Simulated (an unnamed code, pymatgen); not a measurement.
## Powder pattern of K₂H₄Ru

Space group I4/mmm (no. 139), a = 6.1078 Å, c = 7.4619 Å.

| site | atom | x | y | z |
| --- | --- | --- | --- | --- |
| 2a | Ru | 0 | 0 | 0 |
| 4d | K | 0 | 1/2 | 1/4 |
| 8h | H | 0.2993 | 0.2993 | 1/2 |

The structure is made up (other elements in a known structure type) and was relaxed with DFT (PBE) in that symmetry; it need not be stable.

Predict the lines for Cu Kα (mean) X-rays, λ = 1.54184 Å, 5° to 70° (lines of intensity 2 or more), with isotropic B of 1.07 Å² (Ru), 1.32 Å² (K) and 2.27 Å² (H).

```csv
2θ (°),d (Å),I,hkl
18.775,4.7264,100.0,101
29.244,3.0539,46.6,200
31.692,2.8233,78.6,112
34.981,2.5650,35.8,211
39.104,2.3036,13.6,103
41.832,2.1594,17.1,220
46.220,1.9641,7.3,301
48.820,1.8655,5.1,004
49.567,1.8391,12.2,213
53.417,1.7152,28.3,312
55.636,1.6520,8.7,321
57.928,1.5920,10.4,204
58.593,1.5755,3.4,303
60.646,1.5270,4.6,400
64.088,1.4530,5.2,411
64.250,1.4497,2.6,105
66.201,1.4117,6.6,224
66.818,1.4001,4.5,323
68.731,1.3657,5.7,420
```

The strongest lines are 101 at 18.77°, 112 at 31.69° and 200 at 29.24°. These are simulated lines (pymatgen; kinematic powder X-ray diffraction, neutral independent atoms without anomalous dispersion, Lorentz-polarisation factor of an unpolarised beam without monochromator).

Intensity goes as |F|² × multiplicity × Lorentz-polarisation factor, with F = Σ f exp(−B s²) × Σ exp 2πi(hx + ky + lz) over the elements, s = sin θ/λ (f in electrons):

| hkl | s (Å⁻¹) | Ru: f·T × phase sum | K: f·T × phase sum | H: f·T × phase sum | abs F | m | LP | I |
| --- | --- | --- | --- | --- | --- | --- | --- | --- |
| 101 | 0.106 | 39.96 × (2.00) | 16.33 × (0.00) | 0.77 × (2.44) | 81.8 | 8 | 72.2 | 100.0 |
| 200 | 0.164 | 35.97 × (2.00) | 14.31 × (4.00) | 0.56 × (-6.52) | 125.5 | 4 | 28.6 | 46.6 |
| 321 | 0.303 | 27.25 × (2.00) | 9.72 × (0.00) | 0.20 × (5.22) | 55.5 | 16 | 6.8 | 8.7 |

For 101, |F| is 54 % of what all atoms in phase would give; for 321 it is 58 %.

Predict the lines for neutrons of λ = 2.41 Å, 10° to 80° (all lines), with no thermal factor.

```csv
2θ (°),d (Å),I,hkl
29.542,4.7264,4.0,101
32.402,4.3189,0.8,110
37.686,3.7309,24.0,002
46.479,3.0539,100.0,200
50.529,2.8233,41.5,112
56.040,2.5650,48.1,211
61.315,2.3632,25.6,202
63.080,2.3036,1.1,103
67.837,2.1594,1.6,220
75.686,1.9641,49.3,301
77.200,1.9315,1.5,310
```

The strongest lines are 200 at 46.48°, 301 at 75.69° and 211 at 56.04°. These are simulated lines (pymatgen; kinematic powder neutron diffraction, constant wavelength, bound coherent scattering lengths of natural elements, Lorentz factor 1/(sin² θ cos θ), nuclear scattering alone).

Scattering powers: Ru Z = 44, b = 7.03 fm, K Z = 19, b = 3.67 fm and H Z = 1, b = -3.739 fm. H scatters neutrons with a negative length.

Among the lines of one family that both lists hold, without thermal factors and against the in-phase sum, |F| of 301 gains most on going from X-rays to neutrons (I = 7.3 with X-rays, 49.3 with neutrons) and that of 220 loses most (17.1 and 1.6); the two scales and wavelengths differ, so compare d, not 2θ.

Natural hydrogen adds a large incoherent background, which is why such samples are usually deuterated.

What the underlying runs cost (K2H4Ru), all on 4 threads of Arm Neoverse V2, shared host:

| program | run | level | atoms | k-mesh | cutoff | wall time |
| --- | --- | --- | --- | --- | --- | --- |
| pymatgen | X-ray powder pattern | – | – | – | – | 1 s |
| pymatgen | neutron powder pattern | – | – | – | – | 1 s |
| unnamed code | cell relaxation | PBE | 7 | 7×7×7 | 420 eV | 12 s |

[Logs are printed without paths, hosts, clocks, repeated set-up lines and the standing remarks that a program may print on its own settings, such as how far it seeks lower states.]

[A formula made up here can match a known compound.]
